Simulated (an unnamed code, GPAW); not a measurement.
# A 6-layer slab of Pd(111): converging a work function, part 2 of 3

How do cutoff, mesh, smearing and the dipole layer change the work function of a 6-layer slab of Pd(111)?

GPAW 26.7.0 and the unnamed code; unnamed-code plane waves; slab in vacuum with a dipole correction, relaxation (the session's first sound run).

So far, upper work function (eV): step 2 (relaxing the atoms) 5.27.

### 3. The slab's potential

With the geometry fixed, the planar mean of the potential gives the vacuum level on each side.

This step: GPAW, PAW setups; slab in vacuum (GPAW 26.7.0).

File run.py:

```python
import json
import numpy as np
from ase import Atoms
from gpaw import GPAW, PW

slab = Atoms(
    ['Pd', 'Pd', 'Pd', 'Pd', 'Pd', 'Pd'],
    positions=[
        [1.37532, 0.79404, 9.00000],
        [2.75065, 1.58809, 11.24589],
        [0.00000, 0.00000, 13.49179],
        [1.37532, 0.79404, 15.79967],
        [2.75065, 1.58809, 18.10375],
        [0.00000, 0.00000, 20.41363]],
    cell=[[2.75065, 0.0, 0.0], [1.37532, 2.38213, 0.0], [0.0, 0.0, 29.22946]],
    pbc=[True, True, False])

slab.calc = GPAW(mode=PW(400), xc='PBE', kpts={'size': (13, 13, 1), 'gamma': True},
                 occupations={'name': 'fermi-dirac', 'width': 0.1}, nbands='140%',
                 convergence={'density': 1e-05}, maxiter=200,
                 poissonsolver={'dipolelayer': 'xy'},
                 symmetry={'tolerance': 1e-3}, txt='slab.txt')
result = {}
energy = slab.get_potential_energy()
fermi = slab.calc.get_fermi_level()
v = slab.calc.get_electrostatic_potential().mean((0, 1)) - fermi
n = slab.calc.get_pseudo_density().mean((0, 1))
L = slab.cell[2, 2]
z = np.arange(len(v)) * L / len(v)
low, high = slab.positions[:, 2].min(), slab.positions[:, 2].max()
below, above = np.interp([low - 6.8, high + 6.8], z, v)
slopes = [np.interp(x, z, np.gradient(v, z)) for x in (low - 6.8, high + 6.8)]
eps = np.array([[slab.calc.get_eigenvalues(k, s) for k in range(len(slab.calc.get_ibz_k_points()))]
                for s in range(slab.calc.get_number_of_spins())]) - fermi
top, bottom = eps[eps < 0].max(), eps[eps > 0].min()
dipole = slab.get_dipole_moment()[2]
print(f'energy {energy:.4f} eV, Fermi level {fermi:.4f} eV, dipole {dipole:.5f} e A')
print(f'potential 6.8 A off the faces, from the Fermi level: lower {below:.4f} eV, upper {above:.4f} eV')
print(f'slope of the potential there: lower {slopes[0]:.5f}, upper {slopes[1]:.5f} eV/A')
print(f'nearest levels on the mesh: {top:.4f} and {bottom:.4f} eV')
print('magnetic moment', round(slab.get_magnetic_moment(), 3))
result.update(energy=energy, fermi=fermi, dipole=dipole, below=below, above=above, slopes=slopes, edges=[top, bottom],
              z=z.tolist(), v=v.tolist(), n=n.tolist(), positions=slab.positions.tolist(),
              forces=slab.get_forces(apply_constraint=False).tolist(), moments=slab.get_magnetic_moments().tolist())
json.dump(result, open('result.json', 'w'))
```

Run with:

```console
$ OMP_NUM_THREADS=1 OPENBLAS_NUM_THREADS=1 python run.py
```

The log of the run:

```text
energy -21.9466 eV, Fermi level 1.5724 eV, dipole -0.00137 e A
potential 6.8 A off the faces, from the Fermi level: lower 5.2315 eV, upper 5.2601 eV
slope of the potential there: lower -0.00013, upper -0.00020 eV/A
nearest levels on the mesh: -0.0164 and 0.0068 eV
magnetic moment 0.0
```

Numbers from this step:

| Item | Value |
| --- | --- |
| dipole along the normal | -0.001372 e·Å |
| levels nearest the Fermi level on the mesh | -0.01643, 0.006831 eV from the Fermi level |
| upper work function | 5.260 eV |
| lower work function | 5.232 eV |

The electrostatic potential energy of an electron (without an applied field's), less the Fermi level, planar mean oscillates, so the rows of the table below give means over windows of 2.27 Å about each position, cut where the curve ends. Its maxima inside the range that stand out by 2 % of the span (Å: eV): 10.1: 0.775, 12.3: 0.622, 14.6: 1.08, 17.0: 1.05, 19.3: 1.33. Its minima: 9.0: -23.1, 11.3: -23.3, 13.5: -23.2, 15.8: -23.3, 18.1: -23.2, 20.5: -22.9.

Table of electrostatic potential energy of an electron (without an applied field's), less the Fermi level, planar mean by z; means over each step:

z (Å), electrostatic potential energy of an electron (without an applied field's), less the Fermi level, planar mean (eV) and a bar from the least value:
```
     1.14        5.2 ##############################
     3.41        5.2 ##############################
     5.68        5.2 ##############################
     7.95       -3.2 #############
    10.22       -9.6 
    12.49       -9.7 
    14.76       -8.9 ##
    17.03       -9.0 #
    19.30       -8.7 ##
    21.57       -2.0 ###############
    23.84        5.2 ##############################
    26.11        5.3 ##############################
    28.38        5.3 ##############################
```

The pseudo valence density, planar mean oscillates, so the rows of the table below give means over windows of 2.17 Å about each position, cut where the curve ends. Its maxima inside the range that stand out by 2 % of the span (Å: e/Å³): 9.1: 2.62, 11.3: 2.77, 13.4: 2.70, 15.8: 2.77, 18.2: 2.66, 20.4: 2.69. Its minima: 10.2: 0.266, 12.3: 0.264, 14.7: 0.247, 16.9: 0.246, 19.3: 0.241.

The pseudo valence density, planar mean by z; means over each step:

z (Å), pseudo valence density, planar mean (e/Å³) and a bar:
```
     3.25       0.00 
     5.42       0.00 
     7.59       0.23 ######
     9.77       1.07 #############################
    11.93       1.09 ##############################
    14.11       1.07 #############################
    16.27       1.09 ##############################
    18.45       1.10 ##############################
    20.62       1.08 #############################
    22.79       0.01 
    24.95       0.00
```

Force by atom:

| atom | x (eV/Å) | y (eV/Å) | z (eV/Å) | size |
| --- | --- | --- | --- | --- |
| Pd1 | 0.000 | 0.000 | -0.351 | 0.351 |
| Pd2 | 0.000 | 0.000 | 0.057 | 0.057 |
| Pd3 | 0.000 | 0.000 | 0.291 | 0.291 |
| Pd4 | 0.000 | 0.000 | 0.000 | 0.000 |
| Pd5 | 0.000 | 0.000 | -0.005 | 0.005 |
| Pd6 | 0.000 | 0.000 | 0.006 | 0.006 |

The potential is flat to 2.0e-4 eV/Å where it is read, so the vacuum is wide enough. The geometry is the other program's minimum; here the largest force on a free atom is 0.0058 eV/Å.

### 4. Cutoff 200

The cutoff limits how sharply the smooth valence waves can vary, which tells mostly near the atoms.

run.py: that of step 3 with these lines changed.

```diff
@@ -17,3 +17,3 @@
 
-slab.calc = GPAW(mode=PW(400), xc='PBE', kpts={'size': (13, 13, 1), 'gamma': True},
+slab.calc = GPAW(mode=PW(200), xc='PBE', kpts={'size': (13, 13, 1), 'gamma': True},
                  occupations={'name': 'fermi-dirac', 'width': 0.1}, nbands='140%',
```

The log of the run:

```text
energy -18.5098 eV, Fermi level 1.5893 eV, dipole -0.00098 e A
potential 6.8 A off the faces, from the Fermi level: lower 5.2618 eV, upper 5.3019 eV
slope of the potential there: lower 0.00071, upper 0.00173 eV/A
nearest levels on the mesh: -0.0125 and 0.0104 eV
magnetic moment 0.0
```

The run finished. A setting was moved off its sound value on purpose, so it serves as a test and not as the result.

The fault put into the input: a cutoff under that of the base run: the energy of the cell lies 3.4 eV from the base value (ecut = 200).

Side by side:

| quantity | this run | sound run | difference |
| --- | --- | --- | --- |
| upper work function (eV) | 5.3019 | 5.2601 | 0.0419 |
| lower work function (eV) | 5.2618 | 5.2315 | 0.0303 |

One result that differs is the upper work function, 5.30 eV against 5.26 eV.

### 5. Cutoff 300

The cutoff limits how sharply the smooth valence waves can vary, which tells mostly near the atoms.

run.py: that of step 4 with these lines changed.

```diff
@@ -17,3 +17,3 @@
 
-slab.calc = GPAW(mode=PW(200), xc='PBE', kpts={'size': (13, 13, 1), 'gamma': True},
+slab.calc = GPAW(mode=PW(300), xc='PBE', kpts={'size': (13, 13, 1), 'gamma': True},
                  occupations={'name': 'fermi-dirac', 'width': 0.1}, nbands='140%',
```

The log of the run:

```text
energy -20.5482 eV, Fermi level 1.5754 eV, dipole -0.00131 e A
potential 6.8 A off the faces, from the Fermi level: lower 5.2484 eV, upper 5.2787 eV
slope of the potential there: lower -0.00032, upper 0.00024 eV/A
nearest levels on the mesh: -0.0151 and 0.0071 eV
magnetic moment 0.0
```

The run finished. A setting was moved off its sound value on purpose, so it serves as a test and not as the result.

The fault put into the input: a cutoff under that of the base run: the energy of the cell lies 1.4 eV from the base value (ecut = 300).

The two runs compared:

| quantity | this run | sound run | difference |
| --- | --- | --- | --- |
| upper work function (eV) | 5.2787 | 5.2601 | 0.0186 |
| lower work function (eV) | 5.2484 | 5.2315 | 0.0169 |

### 6. Cutoff 700: ecut = 700

The cutoff limits how sharply the smooth valence waves can vary, which tells mostly near the atoms.

run.py: that of step 5 with these lines changed.

```diff
@@ -17,3 +17,3 @@
 
-slab.calc = GPAW(mode=PW(300), xc='PBE', kpts={'size': (13, 13, 1), 'gamma': True},
+slab.calc = GPAW(mode=PW(700), xc='PBE', kpts={'size': (13, 13, 1), 'gamma': True},
                  occupations={'name': 'fermi-dirac', 'width': 0.1}, nbands='140%',
```

The log of the run:

```text
energy -22.1906 eV, Fermi level 1.5698 eV, dipole -0.00132 e A
potential 6.8 A off the faces, from the Fermi level: lower 5.2285 eV, upper 5.2600 eV
slope of the potential there: lower 0.00021, upper -0.00002 eV/A
nearest levels on the mesh: -0.0163 and 0.0065 eV
magnetic moment 0.0
```

Numbers from this step:

```yaml
dipole_along_the_normal: -0.001318 e·Å
levels_nearest_the_fermi_level_on_the_mesh: -0.01634, 0.006484 eV from the Fermi level
lower_work_function: 5.228 eV
```

The electrostatic potential energy of an electron (without an applied field's), less the Fermi level, planar mean oscillates, so the rows of the table below give means over windows of 2.27 Å about each position, cut where the curve ends. Its maxima inside the range that stand out by 2 % of the span (Å: eV): 10.1: 0.803, 12.3: 0.626, 14.6: 1.08, 17.0: 1.09, 19.2: 1.32. Its minima: 8.9: -22.7, 11.3: -23.2, 13.5: -23.3, 15.8: -23.2, 18.1: -23.2, 20.4: -23.0.

The electrostatic potential energy of an electron (without an applied field's), less the Fermi level, planar mean by z; means over each step:

| z (Å) | electrostatic potential energy of an electron (without an applied field's), less the Fermi level, planar mean (eV) |
| --- | --- |
| 1.14 | 5.23 |
| 3.41 | 5.23 |
| 5.68 | 5.21 |
| 7.95 | -3.19 |
| 10.22 | -9.56 |
| 12.49 | -9.67 |
| 14.76 | -8.93 |
| 17.03 | -8.94 |
| 19.30 | -8.73 |
| 21.57 | -1.97 |
| 23.84 | 5.24 |
| 26.11 | 5.26 |
| 28.38 | 5.26 |

The pseudo valence density, planar mean oscillates, so the rows of the table below give means over windows of 2.27 Å about each position, cut where the curve ends. Its maxima inside the range that stand out by 2 % of the span (Å: e/Å³): 8.9: 2.69, 11.2: 2.74, 13.5: 2.77, 15.8: 2.73, 18.0: 2.67, 20.5: 2.72. Its minima: 10.1: 0.269, 12.3: 0.264, 14.6: 0.242, 16.9: 0.246, 19.3: 0.246.

Pseudo valence density, planar mean against z; means over each step:

z (Å), pseudo valence density, planar mean (e/Å³) and a bar:
```
     3.41       0.00 
     5.68       0.00 
     7.95       0.63 #################
    10.22       1.10 ##############################
    12.49       1.10 ##############################
    14.76       1.03 ############################
    17.03       1.04 ############################
    19.30       1.03 ############################
    21.57       0.52 ##############
    23.84       0.00 
    26.11       0.00
```

Force by atom:

| atom | x (eV/Å) | y (eV/Å) | z (eV/Å) | size |
| --- | --- | --- | --- | --- |
| Pd1 | 0.000 | 0.000 | -0.344 | 0.344 |
| Pd2 | 0.000 | 0.000 | 0.056 | 0.056 |
| Pd3 | 0.000 | 0.000 | 0.288 | 0.288 |
| Pd4 | 0.000 | 0.000 | -0.002 | 0.002 |
| Pd5 | 0.000 | 0.000 | -0.007 | 0.007 |
| Pd6 | 0.000 | 0.000 | 0.000 | 0.000 |

The upper face's work function is 5.260 eV, against 5.260 eV in the first plane-wave PBE run at this geometry.

### 7. K mesh 4×4

The mesh in the plane samples the bands: a metal's Fermi level needs it dense, and band edges must lie on it.

run.py: that of step 6 with these lines changed.

```diff
@@ -17,3 +17,3 @@
 
-slab.calc = GPAW(mode=PW(700), xc='PBE', kpts={'size': (13, 13, 1), 'gamma': True},
+slab.calc = GPAW(mode=PW(400), xc='PBE', kpts={'size': (4, 4, 1), 'gamma': True},
                  occupations={'name': 'fermi-dirac', 'width': 0.1}, nbands='140%',
```

The log of the run:

```text
energy -22.6060 eV, Fermi level 1.7078 eV, dipole -0.00128 e A
potential 6.8 A off the faces, from the Fermi level: lower 5.0613 eV, upper 5.0868 eV
slope of the potential there: lower -0.00009, upper -0.00014 eV/A
nearest levels on the mesh: -0.0014 and 0.0731 eV
magnetic moment 0.0
```

The run finished with changed settings (kpts = [4, 4]); it serves as a test.

Side by side:

| quantity | this run | sound run | difference |
| --- | --- | --- | --- |
| upper work function (eV) | 5.0868 | 5.2601 | -0.173 |
| lower work function (eV) | 5.0613 | 5.2315 | -0.170 |

One result that differs is the upper work function, 5.09 eV against 5.26 eV.

### 8. K mesh 8×8

The mesh in the plane samples the bands: a metal's Fermi level needs it dense, and band edges must lie on it.

run.py: that of step 7 with these lines changed.

```diff
@@ -17,3 +17,3 @@
 
-slab.calc = GPAW(mode=PW(400), xc='PBE', kpts={'size': (4, 4, 1), 'gamma': True},
+slab.calc = GPAW(mode=PW(400), xc='PBE', kpts={'size': (8, 8, 1), 'gamma': True},
                  occupations={'name': 'fermi-dirac', 'width': 0.1}, nbands='140%',
```

The log of the run:

```text
energy -21.9077 eV, Fermi level 1.6019 eV, dipole -0.00119 e A
potential 6.8 A off the faces, from the Fermi level: lower 5.1996 eV, upper 5.2228 eV
slope of the potential there: lower -0.00007, upper -0.00027 eV/A
nearest levels on the mesh: -0.0230 and 0.0202 eV
magnetic moment 0.0
```

The run finished with changed settings (kpts = [8, 8]); it serves as a test.

The two runs compared:

| quantity | this run | sound run | difference |
| --- | --- | --- | --- |
| upper work function (eV) | 5.2228 | 5.2601 | -0.0373 |
| lower work function (eV) | 5.1996 | 5.2315 | -0.0319 |

The two runs differ clearly in the upper work function: 5.22 eV against 5.26 eV.

### 9. K mesh 20×20: kpts = [20, 20]

The mesh in the plane samples the bands: a metal's Fermi level needs it dense, and band edges must lie on it.

run.py: that of step 8 with these lines changed.

```diff
@@ -17,3 +17,3 @@
 
-slab.calc = GPAW(mode=PW(400), xc='PBE', kpts={'size': (8, 8, 1), 'gamma': True},
+slab.calc = GPAW(mode=PW(400), xc='PBE', kpts={'size': (20, 20, 1), 'gamma': True},
                  occupations={'name': 'fermi-dirac', 'width': 0.1}, nbands='140%',
```

The log of the run:

```text
energy -21.9312 eV, Fermi level 1.5789 eV, dipole -0.00133 e A
potential 6.8 A off the faces, from the Fermi level: lower 5.2178 eV, upper 5.2450 eV
slope of the potential there: lower -0.00012, upper -0.00023 eV/A
nearest levels on the mesh: -0.0075 and 0.0005 eV
magnetic moment 0.0
```

Numbers from this step:

| Property | Result |
| --- | --- |
| dipole along the normal | -0.001326 e·Å |
| levels nearest the Fermi level on the mesh | -0.007500, 5.35e-4 eV from the Fermi level |
| upper work function | 5.245 eV |
| lower work function | 5.218 eV |

The upper face's work function is 5.245 eV, against 5.260 eV in the first plane-wave PBE run at this geometry.

### 10. Scheme Methfessel-Paxton of order 0 (Gaussian), smearing 0.1

Smearing changes the occupations near the Fermi level, and with them the level itself. Smearing helps the SCF of a metal converge, but it blurs occupations at band edges near the Fermi level.

run.py: that of step 9 with these lines changed.

```diff
@@ -17,4 +17,4 @@
 
-slab.calc = GPAW(mode=PW(400), xc='PBE', kpts={'size': (20, 20, 1), 'gamma': True},
-                 occupations={'name': 'fermi-dirac', 'width': 0.1}, nbands='140%',
+slab.calc = GPAW(mode=PW(400), xc='PBE', kpts={'size': (13, 13, 1), 'gamma': True},
+                 occupations={'name': 'methfessel-paxton', 'width': 0.1}, nbands='140%',
                  convergence={'density': 1e-05}, maxiter=200,
```

The log of the run:

```text
energy -21.9207 eV, Fermi level 1.5260 eV, dipole -0.00142 e A
potential 6.8 A off the faces, from the Fermi level: lower 5.2868 eV, upper 5.3167 eV
slope of the potential there: lower -0.00015, upper -0.00012 eV/A
nearest levels on the mesh: -0.0027 and 0.0050 eV
magnetic moment 0.0
```

This step gave:

* dipole along the normal: -0.001418 e·Å
* levels nearest the Fermi level on the mesh: -0.002690, 0.004987 eV from the Fermi level
* upper work function: 5.317 eV
* lower work function: 5.287 eV

(Continued in part 3 of 3.)

[Logs are printed without paths, hosts, clocks, repeated set-up lines and the standing remarks that a program may print on its own settings, such as how far it seeks lower states.]

[Hosts, paths, dates, database ids (printed as entryN), source tags and the programs' standing remarks are cut or masked in the printed files.]
